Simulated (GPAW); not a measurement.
# Sn K-edge XANES of TlSn (P4/mmm)

What does one-electron theory with a core hole give for the Sn K edge of TlSn (P4/mmm)?

Calculated with GPAW 26.7.0; X-ray absorption from dipole matrix elements to empty bands, plane-wave PAW LDA, without spin-orbit coupling.

Most raw output is cut from this account.

### Step 1. The starting structure

It takes space group P4/mmm (No. 123, tetragonal). Conventional cell: a = 3.615 Å, b = 3.615 Å, c = 4.375 Å, α = 90.00°, β = 90.00°, γ = 90.00°. Nearest to Tl lie 8 Sn at 3.36 Å and 4 Tl at 3.61 Å. Nearest to Sn lie 8 Tl at 3.36 Å and 4 Sn at 3.61 Å. Farther neighbours are not listed.

Coordinates:

```xyz
2
Lattice="3.6147 0.0000 0.0000 0.0000 3.6147 0.0000 0.0000 0.0000 4.3750" Properties=species:S:1:pos:R:3 pbc="T T T"
Tl    0.0000    0.0000    0.0000
Sn    1.8074    1.8074    2.1875
```

### Step 2. Ground state of the crystal

The ground state comes first: it tells whether the system has a gap, which decides how the excited electron is treated.

Contents of scf.py:

```python
import numpy as np
from ase import Atoms
from ase.parallel import parprint, paropen
from gpaw import GPAW, PW, FermiDirac, Mixer, MixerDif, setup_paths
from gpaw.test import gen
setup_paths.insert(0, '.')
gen('Sn', name='nch1s', xcname='LDA', corehole=(1, 0, 0), write_xml=True)
from gpaw.mpi import world
world.barrier()

atoms = Atoms('TlSn',
    cell=[[3.61472987, 0, 0],
     [0, 3.61472987, 0],
     [0, 0, 4.375]],
    scaled_positions=[[0, 0, 0],
     [0.5, 0.5, 0.5]],
    pbc=True)
atoms.calc = calc = GPAW(legacy_gpaw=True, mode=PW(430, force_complex_dtype=True), xc='LDA', setups={1: 'nch1s'},
    kpts={'size': (7, 7, 6), 'gamma': True}, occupations=FermiDirac(0.05),
    charge=0, mixer=Mixer(0.1, 5, 50), maxiter=150,
    convergence={'density': 0.0001, 'eigenstates': 1e-6}, txt='scf.txt')
energy = atoms.get_potential_energy() + calc.get_reference_energy()
ef = calc.get_fermi_level()
out = dict(energy=energy, fermi=ef, forces=atoms.get_forces().tolist())
parprint(f'all-electron energy {energy:.4f} eV, Fermi level {ef:.4f} eV')
ev = np.array([[calc.get_eigenvalues(k, s) for k in range(len(calc.get_ibz_k_points()))] for s in range(calc.get_number_of_spins())])
out['homo'], out['lumo'], out['counts'] = ev[ev < ef].max(), ev[ev > ef].min(), sorted(set((ev < ef).sum((0, 2)).tolist()))
out['filled'] = (ev[:, 0] < ef).sum(1).tolist()
import json
with paropen('out.json', 'w') as f:
    json.dump(out, f)
```

On the command line:

```
> OMP_NUM_THREADS=1 mpirun -n 4 gpaw python scf.py
```

The job ended after 6.2 s (4 MPI ranks of Intel Xeon Platinum 8488C (Sapphire Rapids), shared host; peak memory 0.17 GiB; 24 s of CPU time).

The mesh shows no gap, so the system is treated as a metal and the core electron is put at the Fermi level (neutral cell).

### Step 3. Spectrum without a core hole, Sn atom 2

Without a hole the spectrum is the empty density of states of the right symmetry on the absorber, weighted by matrix elements. It needs only the small cell and serves as the baseline. The data set with a hole of occupation 0 only carries the core orbital.

The absorber has 8 Tl at 3.36 Å and 4 Sn at 3.61 Å (distorted cuboctahedral, site symmetry 4/mmm).

Contents of xas.py:

```python
import numpy as np
from ase import Atoms
from ase.parallel import parprint, paropen
from gpaw import GPAW, PW, FermiDirac, Mixer, MixerDif, setup_paths
from gpaw.test import gen
setup_paths.insert(0, '.')
gen('Sn', name='nch1s', xcname='LDA', corehole=(1, 0, 0), write_xml=True)
from gpaw.mpi import world
world.barrier()

atoms = Atoms('TlSn',
    cell=[[3.61472987, 0, 0],
     [0, 3.61472987, 0],
     [0, 0, 4.375]],
    scaled_positions=[[0, 0, 0],
     [0.5, 0.5, 0.5]],
    pbc=True)
atoms.calc = calc = GPAW(legacy_gpaw=True, mode=PW(430, force_complex_dtype=True), xc='LDA', setups={1: 'nch1s'},
    kpts={'size': (9, 9, 8), 'gamma': True}, occupations=FermiDirac(0.1),
    charge=0, mixer=Mixer(0.1, 5, 50), maxiter=150,
    convergence={'density': 0.0001, 'eigenstates': 1e-6}, txt='scf.txt')
energy = atoms.get_potential_energy() + calc.get_reference_energy()
ef = calc.get_fermi_level()
out = dict(energy=energy, fermi=ef, forces=atoms.get_forces().tolist())
parprint(f'all-electron energy {energy:.4f} eV, Fermi level {ef:.4f} eV')
ev = np.array([[calc.get_eigenvalues(k, s) for k in range(len(calc.get_ibz_k_points()))] for s in range(calc.get_number_of_spins())])
out['homo'], out['lumo'], out['counts'] = ev[ev < ef].max(), ev[ev > ef].min(), sorted(set((ev < ef).sum((0, 2)).tolist()))
out['filled'] = (ev[:, 0] < ef).sum(1).tolist()

from ase.units import Ha
from gpaw.xas import dipole_matrix_elements
nb = int(calc.get_number_of_electrons() / 2) + 37
top = nb
nscf = calc.fixed_density(kpts={'size': (6, 6, 5), 'gamma': True},
    convergence={'eigenstates': 1.0}, txt='nscf.txt')
nscf.diagonalize_full_hamiltonian(nbands=nb)
cell = atoms.cell.array
ops = [cell.T @ U.T @ np.linalg.inv(cell.T) for U in nscf.wfs.kd.symmetry.op_scc]
E = np.arange(-25, 34, 0.1)
fwhm = np.interp(E, [4, 25], [8.49, 8.49])
Y, X, zero, highest = 0, 0, 1e9, 1e9
for spin in range(nscf.get_number_of_spins()):
    wfs = nscf.wfs
    mine = wfs.bd.get_slice()  # this rank's bands
    A = dipole_matrix_elements(wfs.setups[1])
    eps = np.zeros((wfs.kd.nibzkpts, nb))
    d = np.zeros((3, A.shape[1], wfs.kd.nibzkpts, nb), complex)
    for kpt in wfs.kpt_u:
        if kpt.s == spin and 1 in kpt.P_ani:
            eps[kpt.k, mine] = kpt.eps_n * Ha
            d[:, :, kpt.k, mine] = (kpt.weight * wfs.nspins / 2) ** 0.5 * np.inner(A, kpt.P_ani[1])
    world.sum(eps)
    world.sum(d)
    T = np.einsum('amkn,bmkn->abkn', d, d.conj()).real
    T = sum(np.einsum('ai,ijkn,bj->abkn', R, T, R) for R in ops) / len(ops)
    empty = eps > ef
    zero, highest = min(zero, eps[empty].min()), min(highest, eps[:, top - 1].min())
    lines = [(eps, T, empty)] if spin == 0 else lines + [(eps, T, empty)]
for eps, T, empty in lines:
    f = np.einsum('aakn->akn', T).reshape(3, -1)
    x = eps.ravel() - zero
    w = np.interp(x, E, fwhm) / 2.35482
    g = np.exp(-0.5 * ((E[:, None] - x) / w) ** 2) / (w * (2 * np.pi) ** 0.5)
    Y = Y + (f * empty.ravel()) @ g.T
    X = X + (f * ~empty.ravel()) @ g.T
out.update(E=E.round(2).tolist(), xas=Y.tolist(), xes=X.tolist(), zero=zero, valid=highest - zero, nk=len(eps), nb=nb)
for i in range(0, len(E), 10):
    parprint(f'{E[i]:7.2f}', *(f'{v:10.3e}' for v in Y[:, i]))
import json
with paropen('out.json', 'w') as f:
    json.dump(out, f)
```

On the command line:

```
> OMP_NUM_THREADS=1 mpirun -n 4 gpaw python xas.py
```

It took 27 s on 4 MPI ranks; peak memory 0.36 GiB; 1.8 min of CPU time.

The Sn K spectrum, Sn atom 2, no core hole (energy from the lowest empty level; intensity scaled to a mean of 1 over the first 20 eV; polarised curves are means over the symmetry-equivalent atoms):

```
E (eV)  isotropic  ε ⊥ c  ε ∥ c
  -2.0       0.52   0.53   0.50
  -1.0       0.69   0.70   0.66
   0.0       0.86   0.88   0.83
   1.0       1.02   1.04   0.99
   2.0       1.15   1.17   1.12
   3.0       1.23   1.24   1.21
   4.0       1.27   1.27   1.26
   5.0       1.25   1.25   1.26
   6.0       1.20   1.19   1.23
   7.0       1.13   1.11   1.16
   8.0       1.04   1.02   1.08
   9.0       0.95   0.93   1.00
  10.0       0.88   0.87   0.91
  11.0       0.83   0.82   0.84
  12.0       0.80   0.81   0.79
  13.0       0.79   0.81   0.75
  14.0       0.81   0.84   0.75
  15.0       0.84   0.88   0.76
  16.0       0.89   0.93   0.80
  17.0       0.94   0.97   0.86
  18.0       0.98   1.01   0.93
  19.0       1.02   1.03   1.00
  20.0       1.04   1.03   1.06
  21.0       1.04   1.01   1.10
  22.0       1.03   0.99   1.12
  23.0       1.01   0.96   1.11
  24.0       0.98   0.94   1.08
  25.0       0.95   0.91   1.02
  26.0       0.92   0.89   0.96
  27.0       0.88   0.87   0.90
  28.0       0.85   0.85   0.84
  29.0       0.81   0.82   0.80
```

Main maxima below 25 eV (height): 4.2 eV (1.27) and 20.8 eV (1.04). A K edge sees empty p states on the absorber.

The same matrix elements for filled bands give the Sn K emission of Sn atom 2 (ground-state approximation; energy from the lowest empty level, largest value 1):

```
E (eV)  emission
-24.00      0.00
-23.25      0.00
-22.50      0.00
-21.75      0.00
-21.00      0.00
-20.25      0.00
-19.50      0.00
-18.75      0.00
-18.00      0.00
-17.25      0.01
-16.50      0.01
-15.75      0.01
-15.00      0.02
-14.25      0.03
-13.50      0.04
-12.75      0.05
-12.00      0.07
-11.25      0.10
-10.50      0.13
 -9.75      0.18
 -9.00      0.23
 -8.25      0.30
 -7.50      0.39
 -6.75      0.48
 -6.00      0.59
 -5.25      0.69
 -4.50      0.80
 -3.75      0.89
 -3.00      0.96
 -2.25      0.99
 -1.50      1.00
 -0.75      0.96
  0.00      0.89
  0.75      0.80
  1.50      0.68
  2.25      0.56
  3.00      0.45
```

Emission maxima: -1.8 eV (1.00).

### Step 4. Supercell without a hole, the energy reference

The photon energy needs a difference of total energies, so the cell and mesh of the coming hole run are first run without a hole.

Changes to scf.py since step 2:

```diff
@@ -10,11 +10,17 @@
 
-atoms = Atoms('TlSn',
-    cell=[[3.61472987, 0, 0],
-     [0, 3.61472987, 0],
-     [0, 0, 4.375]],
+atoms = Atoms('Tl4Sn4',
+    cell=[[3.61472987, 3.61472987, 4.375],
+     [-3.61472987, 3.61472987, -4.375],
+     [-3.61472987, 3.61472987, 4.375]],
     scaled_positions=[[0, 0, 0],
-     [0.5, 0.5, 0.5]],
+     [0.5, 0.5, 0],
+     [0, 0.5, 0.5],
+     [0.5, 0, 0.5],
+     [0.5, 0, 0],
+     [0, 0.5, 0],
+     [0.5, 0.5, 0.5],
+     [0, 0, 0.5]],
     pbc=True)
-atoms.calc = calc = GPAW(legacy_gpaw=True, mode=PW(430, force_complex_dtype=True), xc='LDA', setups={1: 'nch1s'},
-    kpts={'size': (7, 7, 6), 'gamma': True}, occupations=FermiDirac(0.05),
+atoms.calc = calc = GPAW(legacy_gpaw=True, mode=PW(430, force_complex_dtype=True), xc='LDA', setups={4: 'nch1s'},
+    kpts={'size': (4, 4, 4), 'gamma': True}, occupations=FermiDirac(0.1),
     charge=0, mixer=Mixer(0.1, 5, 50), maxiter=150,
```

On the command line:

```
> OMP_NUM_THREADS=1 mpirun -n 4 gpaw python scf.py
```

It took 36 s on 4 MPI ranks; peak memory 0.3 GiB; 2.4 min of CPU time.

Reference energy: -2870484.331 eV with the cores included.

### Step 5. Spectrum with XCH, Sn atom 2

The holes are 6.7 Å apart. In GPAW the data set carries the hole's charge, so charge=0 means a charged cell and charge=-1 a neutral one. The excited electron is kept in the cell, where it fills the lowest empty states and screens the hole. After the field has converged, empty bands are computed with the density fixed and the dipole matrix elements are summed.

Changes to xas.py since step 3:

```diff
@@ -6,3 +6,3 @@
 setup_paths.insert(0, '.')
-gen('Sn', name='nch1s', xcname='LDA', corehole=(1, 0, 0), write_xml=True)
+gen('Sn', name='fch1s', xcname='LDA', corehole=(1, 0, 1), write_xml=True)
 from gpaw.mpi import world
@@ -10,12 +10,18 @@
 
-atoms = Atoms('TlSn',
-    cell=[[3.61472987, 0, 0],
-     [0, 3.61472987, 0],
-     [0, 0, 4.375]],
+atoms = Atoms('Tl4Sn4',
+    cell=[[3.61472987, 3.61472987, 4.375],
+     [-3.61472987, 3.61472987, -4.375],
+     [-3.61472987, 3.61472987, 4.375]],
     scaled_positions=[[0, 0, 0],
-     [0.5, 0.5, 0.5]],
+     [0.5, 0.5, 0],
+     [0, 0.5, 0.5],
+     [0.5, 0, 0.5],
+     [0.5, 0, 0],
+     [0, 0.5, 0],
+     [0.5, 0.5, 0.5],
+     [0, 0, 0.5]],
     pbc=True)
-atoms.calc = calc = GPAW(legacy_gpaw=True, mode=PW(430, force_complex_dtype=True), xc='LDA', setups={1: 'nch1s'},
-    kpts={'size': (9, 9, 8), 'gamma': True}, occupations=FermiDirac(0.1),
-    charge=0, mixer=Mixer(0.1, 5, 50), maxiter=150,
+atoms.calc = calc = GPAW(legacy_gpaw=True, mode=PW(430, force_complex_dtype=True), xc='LDA', setups={4: 'fch1s'},
+    kpts={'size': (4, 4, 4), 'gamma': True}, occupations=FermiDirac(0.1),
+    charge=-1, mixer=Mixer(0.1, 5, 50), maxiter=150,
     convergence={'density': 0.0001, 'eigenstates': 1e-6}, txt='scf.txt')
@@ -31,10 +37,9 @@
 from gpaw.xas import dipole_matrix_elements
-nb = int(calc.get_number_of_electrons() / 2) + 37
-top = nb
-nscf = calc.fixed_density(kpts={'size': (6, 6, 5), 'gamma': True},
-    convergence={'eigenstates': 1.0}, txt='nscf.txt')
-nscf.diagonalize_full_hamiltonian(nbands=nb)
+nb = int(calc.get_number_of_electrons() / 2) + 139
+top, nb = nb, nb + 8 + nb // 12
+nscf = calc.fixed_density(kpts={'size': (4, 4, 4), 'gamma': True}, nbands=nb,
+    convergence={'bands': top, 'eigenstates': 5e-3}, maxiter=60, txt='nscf.txt')
 cell = atoms.cell.array
 ops = [cell.T @ U.T @ np.linalg.inv(cell.T) for U in nscf.wfs.kd.symmetry.op_scc]
-E = np.arange(-25, 34, 0.1)
+E = np.arange(-6, 34, 0.1)
 fwhm = np.interp(E, [4, 25], [8.49, 8.49])
@@ -44,3 +49,3 @@
     mine = wfs.bd.get_slice()  # this rank's bands
-    A = dipole_matrix_elements(wfs.setups[1])
+    A = dipole_matrix_elements(wfs.setups[4])
     eps = np.zeros((wfs.kd.nibzkpts, nb))
@@ -48,5 +53,5 @@
     for kpt in wfs.kpt_u:
-        if kpt.s == spin and 1 in kpt.P_ani:
+        if kpt.s == spin and 4 in kpt.P_ani:
             eps[kpt.k, mine] = kpt.eps_n * Ha
-            d[:, :, kpt.k, mine] = (kpt.weight * wfs.nspins / 2) ** 0.5 * np.inner(A, kpt.P_ani[1])
+            d[:, :, kpt.k, mine] = (kpt.weight * wfs.nspins / 2) ** 0.5 * np.inner(A, kpt.P_ani[4])
     world.sum(eps)
```

On the command line:

```
> OMP_NUM_THREADS=1 mpirun -n 4 gpaw python xas.py
```

It took 2.1 min on 4 MPI ranks; peak memory 0.51 GiB.

The Sn K spectrum, Sn atom 2, excited-electron core hole (neutral cell) (energy from the lowest empty level; intensity scaled to a mean of 1 over the first 20 eV; polarised curves are means over the symmetry-equivalent atoms):

```
E (eV)  isotropic  ε ⊥ c  ε ∥ c
  -2.0       0.54   0.56   0.50
  -1.5       0.62   0.64   0.58
  -1.0       0.71   0.73   0.66
  -0.5       0.79   0.82   0.74
   0.0       0.88   0.90   0.82
   0.5       0.96   0.98   0.90
   1.0       1.03   1.05   0.98
   1.5       1.09   1.11   1.04
   2.0       1.14   1.16   1.10
   2.5       1.18   1.20   1.15
   3.0       1.21   1.22   1.18
   3.5       1.22   1.23   1.21
   4.0       1.22   1.22   1.22
   4.5       1.21   1.21   1.22
   5.0       1.19   1.18   1.21
   5.5       1.16   1.15   1.19
   6.0       1.13   1.11   1.16
   6.5       1.09   1.07   1.13
   7.0       1.05   1.03   1.09
   7.5       1.01   0.99   1.05
   8.0       0.97   0.95   1.01
   8.5       0.93   0.91   0.97
   9.0       0.90   0.88   0.93
   9.5       0.87   0.86   0.89
  10.0       0.85   0.84   0.86
  10.5       0.83   0.83   0.83
  11.0       0.82   0.82   0.81
  11.5       0.81   0.82   0.79
  12.0       0.81   0.83   0.77
  12.5       0.82   0.84   0.77
  13.0       0.83   0.86   0.77
  13.5       0.84   0.88   0.77
  14.0       0.86   0.90   0.78
  14.5       0.88   0.93   0.80
  15.0       0.91   0.95   0.82
  15.5       0.93   0.98   0.85
  16.0       0.96   1.00   0.88
  16.5       0.99   1.02   0.91
  17.0       1.01   1.04   0.95
  17.5       1.03   1.05   0.99
  18.0       1.05   1.06   1.03
  18.5       1.07   1.07   1.06
  19.0       1.08   1.07   1.09
  19.5       1.08   1.06   1.12
  20.0       1.08   1.06   1.14
  20.5       1.08   1.04   1.15
  21.0       1.07   1.03   1.16
  21.5       1.06   1.01   1.16
  22.0       1.05   1.00   1.16
  22.5       1.03   0.98   1.14
  23.0       1.02   0.97   1.12
  23.5       1.00   0.95   1.10
  24.0       0.98   0.94   1.07
  24.5       0.96   0.93   1.04
  25.0       0.95   0.92   1.00
  25.5       0.93   0.91   0.97
  26.0       0.91   0.90   0.93
  26.5       0.90   0.89   0.90
  27.0       0.88   0.89   0.88
  27.5       0.87   0.88   0.85
  28.0       0.86   0.87   0.83
  28.5       0.85   0.86   0.81
  29.0       0.83   0.85   0.80
  29.5       0.82   0.84   0.78
  30.0       0.81   0.83   0.78
  30.5       0.80   0.82   0.77
  31.0       0.79   0.81   0.76
  31.5       0.78   0.80   0.76
  32.0       0.77   0.79   0.75
```

Main maxima below 28 eV (height): 3.8 eV (1.22) and 20.0 eV (1.08). 

### Step 6. Spectrum with FCH, Sn atom 2

The holes are 6.7 Å apart. In GPAW the data set carries the hole's charge, so charge=0 means a charged cell and charge=-1 a neutral one. The excited electron is left out and a uniform background balances the charge. After the field has converged, empty bands are computed with the density fixed and the dipole matrix elements are summed.

Changed against the first core-hole run: core hole to FCH.

Changes to xas.py since step 5:

```diff
@@ -25,3 +25,3 @@
     kpts={'size': (4, 4, 4), 'gamma': True}, occupations=FermiDirac(0.1),
-    charge=-1, mixer=Mixer(0.1, 5, 50), maxiter=150,
+    charge=0, mixer=Mixer(0.1, 5, 50), maxiter=150,
     convergence={'density': 0.0001, 'eigenstates': 1e-6}, txt='scf.txt')
```

Wall time 2 min (4 MPI ranks); peak memory 0.51 GiB; 8 min of CPU time.

```
E (eV)  first run  this run
  -2.0       0.54      0.52
  -1.0       0.71      0.69
   0.0       0.88      0.86
   1.0       1.03      1.02
   2.0       1.14      1.14
   3.0       1.21      1.21
   4.0       1.22      1.23
   5.0       1.19      1.21
   6.0       1.13      1.15
   7.0       1.05      1.07
   8.0       0.97      0.98
   9.0       0.90      0.91
  10.0       0.85      0.85
  11.0       0.82      0.82
  12.0       0.81      0.81
  13.0       0.83      0.82
  14.0       0.86      0.85
  15.0       0.91      0.89
  16.0       0.96      0.95
  17.0       1.01      1.00
  18.0       1.05      1.04
  19.0       1.08      1.07
  20.0       1.08      1.08
  21.0       1.07      1.08
  22.0       1.05      1.06
  23.0       1.02      1.02
  24.0       0.98      0.99
  25.0       0.95      0.95
  26.0       0.91      0.92
  27.0       0.88      0.89
  28.0       0.86      0.86
  29.0       0.83      0.84
  30.0       0.81      0.82
  31.0       0.79      0.80
  32.0       0.77      0.78
```

Against the first run the r.m.s. difference is 1 %. The highest intensity below 24 eV goes from 3.8 eV (1.22) to 4.0 eV (1.23).

The photon energy of the zero moves by -0.06 eV.

### Step 7. Reference energy of the supercell

The cell and mesh change for the next run, so it gets a reference energy of its own.

Changes to scf.py since step 4:

```diff
@@ -10,17 +10,13 @@
 
-atoms = Atoms('Tl4Sn4',
-    cell=[[3.61472987, 3.61472987, 4.375],
-     [-3.61472987, 3.61472987, -4.375],
-     [-3.61472987, 3.61472987, 4.375]],
+atoms = Atoms('Tl2Sn2',
+    cell=[[-3.61472987, 3.61472987, 0],
+     [-3.61472987, -3.61472987, 0],
+     [3.61472987, 0, 4.375]],
     scaled_positions=[[0, 0, 0],
      [0.5, 0.5, 0],
-     [0, 0.5, 0.5],
-     [0.5, 0, 0.5],
-     [0.5, 0, 0],
-     [0, 0.5, 0],
-     [0.5, 0.5, 0.5],
-     [0, 0, 0.5]],
+     [0.25, 0.75, 0.5],
+     [0.75, 0.25, 0.5]],
     pbc=True)
-atoms.calc = calc = GPAW(legacy_gpaw=True, mode=PW(430, force_complex_dtype=True), xc='LDA', setups={4: 'nch1s'},
-    kpts={'size': (4, 4, 4), 'gamma': True}, occupations=FermiDirac(0.1),
+atoms.calc = calc = GPAW(legacy_gpaw=True, mode=PW(430, force_complex_dtype=True), xc='LDA', setups={2: 'nch1s'},
+    kpts={'size': (5, 5, 5), 'gamma': True}, occupations=FermiDirac(0.1),
     charge=0, mixer=Mixer(0.1, 5, 50), maxiter=150,
```

On the command line:

```
> OMP_NUM_THREADS=1 mpirun -n 4 gpaw python scf.py
```

The job ended after 9.5 s (4 MPI ranks; peak memory 0.21 GiB; 37 s of CPU time).

Reference energy: -1435242.229 eV with the cores included.

[end of part 1 of 2]

[Logs are printed without paths, hosts, clocks, repeated set-up lines and the standing remarks that a program may print on its own settings, such as how far it seeks lower states.]

[Hosts, paths, dates, database ids (printed as entryN), source tags and the programs' standing remarks are cut or masked in the printed files.]

[Lists of maxima count a maximum above −3 eV only where it reaches 4 % of the highest in the window and stands out from its surroundings by 2 % of it (1.5 % where it reaches 55 %); shoulders and weaker maxima are passed over, and of the rest the first, up to two pre-edge ones and the few strongest are named.]
